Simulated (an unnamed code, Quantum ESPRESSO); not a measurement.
Computed results, one entry a study.

**Complex bands of SrO, rock salt type, lattice constant set to 5.121 Å**

The structure is cubic, space group Fm-3m (No. 225). The conventional cell has a = 5.121 Å, b = 5.121 Å, c = 5.121 Å, α = 90.00°, β = 90.00°, γ = 90.00°. Nearest to Sr lie 6 O at 2.56 Å. Nearest to O lie 6 Sr at 2.56 Å. Farther neighbours and most contacts between anions are not listed.

```xyz
4
Lattice="3.6211 0.0000 0.0000 0.0000 3.6211 0.0000 0.0000 0.0000 5.1210" Properties=species:S:1:pos:R:3 pbc="T T T"
Sr    0.0000    0.0000    0.0000
O     1.8105    1.8105    0.0000
Sr    1.8105    1.8105    2.5605
O     0.0000    0.0000    2.5605
```

```
method                                                               : plane-wave DFT, LDA, PseudoDojo norm-conserving pseudopotentials (and 2 further levels or steps)
program                                                              : Quantum ESPRESSO 7.5 and the unnamed code
settings of one run                                                  : cutoff 72 Ry, fixed occupations, nbnd 20, SCF threshold 1.00e-9 Ry, dojo-sr-lda-0.4.1-standard potentials, 6×6×6 k-mesh, mpi ranks 2, pools 2, omp threads 1
notes                                                                : A semilocal gap is too small, often by a third to a half and by more in narrow-gap crystals, so real barriers decay faster. Spin-orbit coupling is left out; depending on the atoms that carry the levels of interest, it can split and shift them by tens to hundreds of meV.
gap on the SCF mesh                                                  : 3.16 eV
smallest κ at mid-gap among the four k points, at the zone centre    : 0.259 Å⁻¹
peak of the smallest κ in the stop band at the zone centre           : 0.265 Å⁻¹
peak of the smallest κ in the stop band at (1/2, 0)                  : 0.425 Å⁻¹
peak of the smallest κ in the stop band at (1/2, 1/2)                : 0.347 Å⁻¹
peak of the smallest κ in the stop band at (1/4, 0)                  : 0.335 Å⁻¹
energy of the peak at the zone centre, over the highest filled level : 1.92 eV
peak at the zone centre by unnamed                                   : 0.264 Å⁻¹
```

With a gap of 3.16 eV on the mesh, the smallest κ at mid-gap among the four k points, at the zone centre is 0.259 Å⁻¹ (LDA, PseudoDojo norm-conserving). For a barrier with the Fermi level at mid-gap the slowest state found, at the zone centre, loses a factor of ten in probability every 4.4 Å or so.

Measured cost of this study's runs, whether or not they are used above (LDA, SrO, 4 atoms), on shared hosts:

| program | run | k-mesh | cutoff | hardware | wall time |
| --- | --- | --- | --- | --- | --- |
| unnamed code | SCF and transmission | 6×6×6 | 420 eV | 2 threads of Intel Xeon Platinum 8488C (Sapphire Rapids) | 15 s |

Each time is that of one step. Some steps read the files of earlier runs, which need not all be listed here.

[Logs are printed without paths, hosts, clocks, repeated set-up lines and the standing remarks that a program may print on its own settings, such as how far it seeks lower states.]

[Hosts, paths, dates, database ids (printed as entryN), source tags and the programs' standing remarks are cut or masked in the printed files.]

[Maps of the electrostatic potential energy from the unnamed code leave out the sawtooth potential of an applied field or a dipole correction, so their vacuum need not be flat; planar profiles and work functions include it.]
